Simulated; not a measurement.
## Band gap of MoSTe/WSe2 (heterobilayer) from density functionals to GW

Wanted: a ladder of band gaps for MoSTe/WSe2 (heterobilayer), from density functionals to G0W0.

Program: an electronic-structure code. Level of theory: density functionals, hybrids and G0W0, plane waves, PAW. Results are calculated unless marked as measured.

## (1) Set-up

The cell holds 6 atoms: 1 Mo, 1 S, 1 Te, 1 W and 2 Se. Cell: a = 3.270 Å, b = 3.270 Å, c = 43.900 Å, α = 90.0°, β = 90.0°, γ = 120.0°. Regions: layer 1 (MoSTe), 3 atoms (1 Mo, 1 S and 1 Te); layer 2 (WSe2), 3 atoms (1 W and 2 Se). Vacuum lies along c.

The structure was relaxed with LDA. The runs that relaxed it are not among those shown. Spin-orbit coupling is left out unless a step names it. The Coulomb interaction is cut off across the vacuum.

The logs state that the PAW files were generated under PBE.

## (2) LDA on the 6×6×1 mesh

Levels along a band path and on the mesh show where this functional puts the band edges.

This step: DFT, LDA, plane waves, PAW; PAW set soft_1.

Input file input.yaml:

```yaml
crystal:
  lattice:
    - [3.2699375088, 0.0, 0.0]
    - [-1.6349687544, 2.8318489514, 0.0]
    - [0.0, 0.0, 43.9]
  atoms:
    - { symbol: Mo, position: [0.3333333333, 0.6666666667, 0.4252716979] }
    - { symbol: S, position: [0.6666666667, 0.3333333333, 0.4587684496] }
    - { symbol: Te, position: [0.6666666667, 0.3333333333, 0.3820193645] }
    - { symbol: W, position: [0.3333333333, 0.6666666667, 0.5802566344] }
    - { symbol: Se, position: [0.6666666667, 0.3333333333, 0.6179806355] }
    - { symbol: Se, position: [0.6666666667, 0.3333333333, 0.5424988879] }
  periodic: [true, true, false]
kpoints:
  mp_grid: { grid: [6, 6, 1] }
  band_path:
    path:
      - [0, 0, 0]
      - [0.5, 0, 0]
      - [0.3333333333333, 0.3333333333333, 0]
      - [0, 0, 0]
    npoints: 10
hamiltonian:
  xc: lda
  pseudopotentials: { kind: paw, paw: { folder: soft_1 }, xc_functional: pbe }
scf:
  occupations: { method: fermi_dirac, width: 0.02 }
  n_extra_bands: 6
output:
  eigenvalues: true
  write_density: true
  write_potential: true
  elf: true
  volumetric_format: npy
```

Started as:

```bash
dft run input.yaml --threads 4 --pin off --max-ram 17510MiB --backend cpu --events-out ev --progress --plain --runs-dir out
```

Numbers of over 12 decimals in the logs are rounded to 6 here.

The program printed:

```text
scf.n_extra_bands = 6 over 41 filled bands (N_el = 82.0): the run solves 47 bands
Engine: dft, aarch64-unknown-linux-gnu
Pseudopotentials: kind: paw
Pseudopotential: Mo, paw, valence charge 14, recommended cutoff 420 eV (normal), soft_1/Mo.paw
Pseudopotential: S, paw, valence charge 6, recommended cutoff 420 eV (normal), soft_1/S.paw
Pseudopotential: Te, paw, valence charge 16, recommended cutoff 420 eV (normal), soft_1/Te.paw
Pseudopotential: W, paw, valence charge 14, recommended cutoff 420 eV (normal), soft_1/W.paw
Pseudopotential: Se, paw, valence charge 16, recommended cutoff 420 eV (normal), soft_1/Se.paw
Functional definition: SPW92
  exchange = slater_x
  correlation = pw_c
Crystal: 6 atoms, lattice volume = 406.513 Å³
Basis set: ecut = 420 eV, 8091 PW (Γ)
Bands: 47, of which v1, the nominal top of the filled ones, is band 41 counted from 1 (40 counted from 0)
Symmetry: 6 space group operations
Space group: P3m1 (ITA 156), of the structure as read, at distance tolerance 7.4e-5 Å
k-points: 7 of 36 (time reversal used)
Non-local potential: Mo, projectors of the file, l = 0: 3, l = 1: 2, l = 2: 2, l = 3: 1
Non-local potential: S, projectors of the file, l = 0: 2, l = 1: 2, l = 2: 1
Non-local potential: Te, projectors of the file, l = 0: 2, l = 1: 2, l = 2: 2, l = 3: 1
Non-local potential: W, projectors of the file, l = 0: 3, l = 1: 2, l = 2: 2, l = 3: 1
Non-local potential: Se, projectors of the file, l = 0: 2, l = 1: 2, l = 2: 3, l = 3: 1
PAW form: soft (Blöchl's): semilocal exchange-correlation on the pseudo side does not see the compensation charge
PAW frozen core: Mo, regenerated for the run's functional, and the local potential with it (the file was generated under x = pbe(κ = 0.804, μ = 0.219515), c = pbe(β = 0.066725))
PAW frozen core: S, regenerated for the run's functional, and the local potential with it (the file was generated under x = pbe(κ = 0.804, μ = 0.219515), c = pbe(β = 0.066725))
PAW frozen core: Te, regenerated for the run's functional, and the local potential with it (the file was generated under x = pbe(κ = 0.804, μ = 0.219515), c = pbe(β = 0.066725))
PAW frozen core: W, regenerated for the run's functional, and the local potential with it (the file was generated under x = pbe(κ = 0.804, μ = 0.219515), c = pbe(β = 0.066725))
PAW frozen core: Se, regenerated for the run's functional, and the local potential with it (the file was generated under x = pbe(κ = 0.804, μ = 0.219515), c = pbe(β = 0.066725))
PAW one-centre angular grid: Mo, 590 points (default); XC on 64 Gauss nodes
PAW one-centre angular grid: S, 110 points (default); XC on 64 Gauss nodes
PAW one-centre angular grid: Te, 590 points (default); XC on 64 Gauss nodes
PAW one-centre angular grid: W, 590 points (default); XC on 64 Gauss nodes
PAW one-centre angular grid: Se, 590 points (default); XC on 64 Gauss nodes
Initial wavefunctions: pseudopotential atomic-orbital guess
Functional: x = slater, c = lda
SCF iter   1: F=—  HF=-33441.779211 eV  |F-HF|=—  |Δ(HF+E_count)|=         —  Δρ=2.88e-2  dr2=6.18e0  ethr=3.10e-3  ⟨swp⟩=16.4  Hψ=2000  notcnv=0
preconditioner: auto → Resta (q_TF=auto, 2.089 Å⁻¹)  ε∞=2.9  [insulator: Δε(μ)=0.900 eV  Ē_g=7.997 eV  σ=0.020 eV  W_gap=1.00  n_scr=28 (ndim 8)  ℏωp=11.1 eV  f_vac=0.674  D(μ)=0.00/eV (n_scr^D=0)  ε∞_Penn≈2.9  vacuum switching on, ρ_ref=4.6e-3 e/Å³]
SCF iter   2: F=—  HF=-33440.942790 eV  |F-HF|=—  |Δ(HF+E_count)|=   8.36e-1  Δρ=2.31e-2  dr2=5.42e1  ethr=3.10e-3  ⟨swp⟩=4.9  Hψ=891  notcnv=0  defer=7  recentre
preconditioner: auto → LDOS  [metal: Δε(μ)=0.036 eV  Ē_g=7.425 eV  σ=0.020 eV  W_gap=0.36  n_scr=28 (ndim 8)  ℏωp=11.1 eV  f_vac=0.673  D(μ)=15.04/eV (n_scr^D=150)  β→1.0]
SCF iter   3: F=—  HF=-33440.783203 eV  |F-HF|=—  |Δ(HF+E_count)|=   1.60e-1  Δρ=1.78e-2  dr2=2.49e0  ethr=3.10e-3  ⟨swp⟩=4.9  Hψ=703  notcnv=0  defer=8
SCF iter   4: F=—  HF=-33440.740716 eV  |F-HF|=—  |Δ(HF+E_count)|=   4.25e-2  Δρ=1.13e-2  dr2=7.40e0  ethr=3.04e-3  ⟨swp⟩=4.3  Hψ=659  notcnv=0  defer=9  recentre
SCF iter   5: F=—  HF=-33440.254182 eV  |F-HF|=—  |Δ(HF+E_count)|=   4.87e-1  Δρ=2.85e-3  dr2=1.41e-1  ethr=3.04e-3  ⟨swp⟩=3.4  Hψ=597  notcnv=0  defer=9
SCF iter   6: F=—  HF=-33440.369819 eV  |F-HF|=—  |Δ(HF+E_count)|=   1.16e-1  Δρ=7.11e-3  dr2=1.52e0  ethr=1.72e-4  ⟨swp⟩=6.4  Hψ=851  notcnv=0  defer=8
SCF iter   7: F=—  HF=-33440.238497 eV  |F-HF|=—  |Δ(HF+E_count)|=   1.31e-1  Δρ=1.24e-3  dr2=1.02e-1  ethr=1.72e-4  ⟨swp⟩=5.9  Hψ=744  notcnv=0  defer=9
SCF iter   8: F=—  HF=-33440.233639 eV  |F-HF|=—  |Δ(HF+E_count)|=   4.86e-3  Δρ=8.44e-4  dr2=2.40e-2  ethr=1.24e-4  ⟨swp⟩=3.4  Hψ=536  notcnv=0  defer=10
SCF iter   9: F=—  HF=-33440.231781 eV  |F-HF|=—  |Δ(HF+E_count)|=   1.86e-3  Δρ=4.13e-4  dr2=1.37e-2  ethr=2.92e-5  ⟨swp⟩=3.1  Hψ=532  notcnv=0  defer=10
SCF iter  10: F=—  HF=-33440.229850 eV  |F-HF|=—  |Δ(HF+E_count)|=   1.93e-3  Δρ=4.37e-4  dr2=4.69e-3  ethr=1.67e-5  ⟨swp⟩=4.0  Hψ=493  notcnv=0  defer=10
SCF iter  11: F=—  HF=-33440.229123 eV  |F-HF|=—  |Δ(HF+E_count)|=   7.27e-4  Δρ=1.53e-4  dr2=1.02e-3  ethr=5.72e-6  ⟨swp⟩=2.9  Hψ=517  notcnv=0  defer=9
SCF iter  12: F=—  HF=-33440.228854 eV  |F-HF|=—  |Δ(HF+E_count)|=   2.68e-4  Δρ=7.92e-5  dr2=3.71e-5  ethr=1.24e-6  ⟨swp⟩=3.3  Hψ=537  notcnv=0  defer=9
SCF iter  13: F=—  HF=-33440.228634 eV  |F-HF|=—  |Δ(HF+E_count)|=   2.20e-4  Δρ=2.05e-5  dr2=3.03e-6  ethr=4.52e-8  ⟨swp⟩=3.4  Hψ=606  notcnv=0  defer=9
SCF iter  14: F=—  HF=-33440.228635 eV  |F-HF|=—  |Δ(HF+E_count)|=   9.49e-7  Δρ=6.09e-6  dr2=1.79e-7  ethr=3.70e-9  ⟨swp⟩=3.0  Hψ=614  notcnv=0  defer=9
SCF iter  15: F=-33440.228635 eV  HF=-33440.228635 eV  |F-HF|=5.23e-8  |Δ(HF+E_count)|=   5.30e-8  Δρ=2.31e-6  dr2=6.37e-8  ethr=1.22e-10  ⟨swp⟩=17.7  Hψ=1472  notcnv=0
SCF 1 converged in 15 iterations: F = -33440.228635 eV  dr2 = 6.37e-8
[...]
NSCF: frozen V_eff on 31 k-points
WARN: The output density's exchange-correlation potential varies sharply where the density is thin. Do not read a vacuum level from v_tot or v_xc, or from such a field of the output density. On a cell that repeats whose density bears no net charge and no dipole along the vacuum's axis use v_es (v_loc + v_h of the components); under efield.dipole_correction with no amplitude use v_es + v_field, which holds any externa [...]
SCF converged after 15 iterations
Free energy (F): -33440.228635 eV
Harris-Foulkes:  -33440.228635 eV  (|F-HF|=5.23e-8)
Internal energy: -33440.228634 eV  (E = F + TS)
E sigma→0 (E₀):  -33440.228634 eV
Entropy (-TS):   -0.000000 eV (-0.000 meV/atom)
Fermi energy:    -4.433754 eV
--- Per-component energies (eV) ---
  E_band       = -2620.680924
  E_kinetic    = 1353.681044
  E_local      = -434994.409244  (includes V_loc(G=0)·N_el)
  E_nonlocal   = -457.909425
  E_hartree    = 216714.312917
  E_xc         = -823.493653
  E_vxc        = -821.065921  (∫ρ·V_xc dr)
  E_paw        = -20612.955968  (= ΣΔE_a)
  E_vpaw       = -1129.630068  (= ΣTr[D̂ρ^β])
  E_aug_tail   = -0.000495  (compensation charges beyond the density's cutoff)
  E_ewald      = 205374.523564
  E_core_change = 6.022625  (= ΣΔE_core)
  E_smearing   = -0.000000  (= −TS)
  E_closure    = -0.000000  (closes the sum)
  Σ components = -33440.228635   (vs F -33440.228635, Δ=0.00e0)
--- Band table (eV; the first three rows and the last of 7) ---
  k-point 0: bands = [... 37 lower, -5.9368, -5.9368, -5.4940, -4.8112, -2.5661 (-2.5660°), -2.5661 (-2.5660°), -1.6377, -1.6377, ... 2 higher]
  k-point 1: bands = [... 37 lower, -6.4641, -6.0740, -5.5564, -5.1583, -3.2928, -2.8445, -2.5896, -2.4091, ... 2 higher]
  k-point 2: bands = [... 37 lower, -6.2499, -6.0973, -5.9362, -5.9064, -3.9172, -3.3021, -2.5850, -2.3261, ... 2 higher]
  k-point 6: bands = [... 37 lower, -7.5208, -6.9672, -5.6930, -4.7164, -4.0393, -3.1681, -3.0634, -2.2488, ... 2 higher]
  ° read free of the cell's end (the report's vacuum.weakly_bound_levels)
```

Wall time 11 s (4 threads of Arm Neoverse V2, shared host); peak memory 0.98 GiB.

In the SCF lines HF is the Harris–Foulkes energy and dr2 the Hartree energy of the density residual, in eV; the loop may stop once dr2 is under the threshold and the program's other checks hold. Hψ counts applications of the Hamiltonian.

This step gave:

```yaml
filled_bands: 41
gap: 0.5433 eV
valence_top_at: K
conduction_bottom_at: k = (0.200, 0.200, 0.000)
least_direct_gap: 0.6771 eV
cell_height: 43.90 Å
thickness_between_outer_atoms: 10.36 Å
ionisation_potential_top_face: 5.382 eV
electron_affinity_top_face: 4.839 eV
```

Over mesh and path the gap is 0.543 eV, from k = (0.333, 0.333, 0.000) to k = (0.200, 0.200, 0.000). The least direct gap found is 0.677 eV, at k = (0.333, 0.333, 0.000). The program's warnings for this run: xc potential rough in thin density.

## (3) LDA+SOC on the 6×6×1 mesh

This run has two-component orbitals with spin-orbit coupling.

This step: DFT, LDA with spin-orbit coupling, plane waves, PAW; PAW set soft_1.

input.yaml, the sections that differ from step 2:

```yaml
kpoints:
  mp_grid: { grid: [6, 6, 1] }
  band_path:
    path:
      - [0.0, 0.0, 0.0]
      - [0.5, 0.0, 0.0]
      - [0.3333333333, 0.3333333333, 0.0]
      - [0.2, 0.2, 0.0]
    npoints: 1
hamiltonian:
  xc: lda
  pseudopotentials: { kind: paw_fr, paw: { folder: soft_1 }, xc_functional: pbe }
scf:
  occupations: { method: fermi_dirac, width: 0.02 }
  n_extra_bands: 12
magnetization:
  noncollinear: true
  spin_orbit: true
# crystal, output: as in step 2
```

The program printed:

```text
[...]
non-collinear run that drives no moment, with spin-orbit: no starting moment large enough to seed its density (crystal.atoms[].spin), no starting occupations that ask for one, no magnetisation constraint and no magnetic field, so the semilocal B_xc is pinned to zero
Crystal: 6 atoms, lattice volume = 406.513 Å³
Basis set: ecut = 420 eV, 8091 PW (Γ)
Bands: 94, of which v1, the nominal top of the filled ones, is band 82 counted from 1 (81 counted from 0)
Symmetry: 6 space group operations + 6 with time reversal
[...]
k-points: 7 of 36 (time reversal used)
Projection manifold: j_resolved (fully-relativistic pseudo-atomic orbitals)
[...]
SCF iter   1: F=—  HF=-33469.470867 eV  |F-HF|=—  |Δ(HF+E_count)|=         —  Δρ=2.90e-2  dr2=6.17e0  dr2_m=0.00e0 (ungated)  ethr=3.10e-3  |M|=0.00e0 ∫|m|=0.00e0 μB  |m|>n=0.0e0 m-floor=0.0e0 τ_xc=0.0e0  β_m=0.30  ⟨swp⟩=11.7  Hψ=4251  notcnv=0
[...]
site 3: m = (+0.0000, +0.0000, +0.0000) μB, |m| = 0.0000 μB  (R = 1.04 Å)
  site 4: m = (+0.0000, +0.0000, +0.0000) μB, |m| = 0.0000 μB  (R = 1.04 Å)
  site 5: m = (+0.0000, +0.0000, +0.0000) μB, |m| = 0.0000 μB  (R = 1.04 Å)
Free energy (F): -33467.907347 eV
[...]
Internal energy: -33467.907335 eV  (E = F + TS)
E sigma→0 (E₀):  -33467.907341 eV
Entropy (-TS):   -0.000012 eV (-0.002 meV/atom)
Fermi energy:    -4.316208 eV
[...]
--- Band table (eV; the first three rows and the last of 7) ---
  k-point 0: bands = [... 78 lower, -5.4481, -5.4481, -4.7528, -4.7528, -2.5878 (-2.5878°), -2.5878 (-2.5878°), -2.5364 (-2.5364°), -2.5364 (-2.5364°), ... 8 higher]
  k-point 1: bands = [... 78 lower, -5.5790, -5.4982, -5.1268, -5.1060, -3.3175, -3.3135, -2.8549, -2.8442, ... 8 higher]
  k-point 2: bands = [... 78 lower, -6.0368, -6.0169, -5.7443, -5.7400, -3.9303, -3.8802, -3.3000, -3.2921, ... 8 higher]
  k-point 6: bands = [... 78 lower, -5.7718, -5.5874, -4.9259, -4.4657, -4.0462, -4.0181, -3.1616, -3.1586, ... 8 higher]
  ° read free of the cell's end (the report's vacuum.weakly_bound_levels)
[key lines of the parts left out:]
SCF converged after 15 iterations
Magnetization: |M| = 0.0000 μB,  M = (+0.0000, +0.0000, +0.0000) μB
```

Run time: 47 s. Hardware: 4 threads; peak memory 2.9 GiB; 3.1 min of CPU time.

This step gave:

| Item | Value |
| --- | --- |
| gap | 0.2937 eV |
| valence top at | K |
| conduction bottom at | k = (0.200, 0.200, 0.000) |
| least direct gap | 0.4195 eV |
| cell height | 43.90 Å |
| thickness between outer atoms | 10.36 Å |
| ionisation potential (top face) | 5.133 eV |
| electron affinity (top face) | 4.840 eV |

Over mesh and listed points the gap is 0.294 eV, from k = (0.333, 0.333, 0.000) to k = (0.200, 0.200, 0.000). The least direct gap found is 0.419 eV, at k = (0.333, 0.333, 0.000). LDA+SOC against LDA: 0.294 − 0.543 = −0.249 eV, with the same mesh, set of files (read in its fully relativistic form for the spin-orbit run) and cutoff, and both edges at the same k points. The spin-orbit run sees mesh and listed points alone, so its gap is an upper bound: the coupling can move an edge off these points, the more so as this crystal has no centre of inversion, and the change over the zone, its sign included where it is small, is not known. The program's warnings for this run: xc potential rough in thin density.

## (4) HSE06 on the 6×6×1 mesh

HSE06 mixes in a quarter of exact exchange at short range.

This step: DFT, HSE06, plane waves, PAW; PAW set soft_1.

input.yaml, the sections that differ from step 3:

```yaml
hamiltonian:
  xc: hse06
  pseudopotentials: { kind: paw, paw: { folder: soft_1 } }
scf:
  occupations: { method: fixed }
  n_extra_bands: 6
output:
  eigenvalues: true
# crystal, kpoints: as in step 3
# magnetization: removed
```

The program printed:

```text
[...]
davidson cushion auto → on  (no smearing: the cushion is to keep the highest requested band from converging to the state above it; pin scf.eigensolver.cushion to override)
Crystal: 6 atoms, lattice volume = 406.513 Å³
Basis set: ecut = 420 eV, 8091 PW (Γ)
Bands: 47, of which v1, the nominal top of the filled ones, is band 41 counted from 1 (40 counted from 0)
Symmetry: 6 space group operations
[...]
k-points: 7 of 36 (time reversal used)
[...]
k-point 0: bands = [... 37 lower, -6.1229, -6.1229, -5.6476, -4.8936, -2.0471, -2.0471, -1.2875, -0.9700, ... 2 higher]
  k-point 1: bands = [... 37 lower, -6.7758, -6.3578, -5.7895, -5.2818, -2.8474, -2.2648, -2.1043, -1.7952, ... 2 higher]
  k-point 2: bands = [... 37 lower, -6.5791, -6.3958, -6.1820, -6.1467, -3.5344, -2.8952, -1.9649, -1.7134, ... 2 higher]
  k-point 6: bands = [... 37 lower, -8.0440, -7.3923, -5.8489, -4.7095, -3.6965, -2.7228, -2.5656, -1.6896, ... 2 higher]
  the weakly bound empty levels are not read free of the cell's end (exact_exchange)
[key lines of the parts left out:]
Free energy (F): -34176.206112 eV
Fermi energy:    -4.709486 eV
```

Wall time 2.3 min (4 threads); peak memory 7.9 GiB.

Numbers from this step:

| Property | Result |
| --- | --- |
| gap | 0.8655 eV |
| valence top at | K |
| conduction bottom at | k = (0.200, 0.200, 0.000) |
| least direct gap | 1.013 eV |
| ionisation potential (top face) | 5.481 eV |
| electron affinity (top face) | 4.616 eV |
| exact-exchange fraction | 0.25 |

Over mesh and listed points the gap is 0.865 eV, from k = (0.333, 0.333, 0.000) to k = (0.200, 0.200, 0.000). The least direct gap found is 1.013 eV, at k = (0.333, 0.333, 0.000). On the 6×6×1 mesh alone the same run gives 0.930 eV, so that mesh misses an edge of HSE06: 0.930 − 0.865 = +0.065 eV. HSE06 against LDA: 0.865 − 0.543 = +0.322 eV, with the same mesh, files and cutoff, and both edges at the same k points. The program's warnings for this run: metallic iterate.

## (5) G0W0@LDA, 6×6×1 mesh, 599 empty bands, screening to 75 eV, PAW set soft_1 files

G0W0 replaces the xc potential by a self-energy built once from the orbitals of the start. Levels are corrected in the window of bands that the input names, at points of the mesh.

This step: G0W0 on LDA, plane waves, PAW; PAW set soft_1.

input.yaml, as its differences from that of step 4:

```diff
@@ -15,16 +15,13 @@
   mp_grid: { grid: [6, 6, 1] }
-  band_path:
-    path:
-      - [0.0, 0.0, 0.0]
-      - [0.5, 0.0, 0.0]
-      - [0.3333333333, 0.3333333333, 0.0]
-      - [0.2, 0.2, 0.0]
-    npoints: 1
 hamiltonian:
-  xc: hse06
-  pseudopotentials: { kind: paw, paw: { folder: soft_1 } }
+  xc: lda
+  pseudopotentials: { kind: paw, paw: { folder: soft_1 }, xc_functional: pbe }
 scf:
   occupations: { method: fixed }
-  n_extra_bands: 6
-output:
-  eigenvalues: true
+  convergence: { dr2_threshold: 1.0e-10 }
+gw:
+  n_empty_bands: 599
+  ecut_chi: 75.0
+  qp_bands: [v2, c2]
+  qp_kpoints: band_edges
+  screening: { model: contour_deformation }
```

The program printed:

```text
[...]
Crystal: 6 atoms, lattice volume = 406.513 Å³
Basis set: ecut = 420 eV, 8091 PW (Γ)
Bands: 50, of which v1, the nominal top of the filled ones, is band 41 counted from 1 (40 counted from 0)
Symmetry: 6 space group operations
[...]
k-points: 7 of 36 (time reversal used)
[...]
1    43     -2.8445   -13.2952    -4.0854   -18.1211  0.7278    -2.0854    -2.1040  root
[...]
6    40     -5.6930   -18.3593     0.4400   -18.1926  0.7193    -5.4211    -5.4197  root
     6    41     -4.7165   -18.5472     0.4762   -18.2410  0.7368    -4.5470    -4.5465  root
     6    42     -4.0393   -15.6003    -3.8933   -20.3256  0.7110    -3.1832    -3.2074  root
     6    43     -3.1681   -13.3156    -4.0190   -18.0792  0.7222    -2.4043    -2.4236  root
[key lines of the parts left out:]
SCF converged after 22 iterations
Free energy (F): -33440.228635 eV
Fermi energy:    -4.716458 eV
```

It took 11 min on 4 threads; peak memory 7.4 GiB.

This step gave:

```yaml
bands_summed: 640
plane_waves_in_the_screening_matrix: 565
g0w0_gap_over_the_corrected_points: 1.139 eV
k_of_the_valence_top: 0.3333, 0.3333, 0
k_of_the_conduction_bottom: 0.1667, 0.1667, 0
starting_gap_on_the_mesh: 0.5873 eV
z_at_the_valence_top: 0.7368
z_at_the_conduction_bottom: 0.7322
least_direct_g0w0_gap_over_the_corrected_points: 1.339 eV
```

Over all 7 irreducible mesh points the G0W0 gap is 1.139 eV, from k = (0.333, 0.333, 0.000) to k = (0.167, 0.167, 0.000). The LDA gap of this run on the mesh is 0.587 eV. The two states that bound the G0W0 gap lie that far apart at the start, so the correction of the gap is 1.139 − 0.587 = +0.552 eV. The program's warnings for this run: metallic iterate.

(Continued in part 2 of 2.)

[Paths, hosts, dates, memory and timing lines, banners, echoed tables and standing remarks are left out of the program output.]

[Logs are printed without paths, hosts, clocks, repeated set-up lines and the standing remarks that a program may print on its own settings, such as how far it seeks lower states.]

[Runs of the session that timed out or met a known fault of the program may be left out.]

[Cells called generated may have been cut or substituted from an entry of the Crystallography Open Database or the Materials Project.]

[Hosts, paths, dates, database ids (printed as entryN), source tags and the programs' standing remarks are cut or masked in the printed files.]
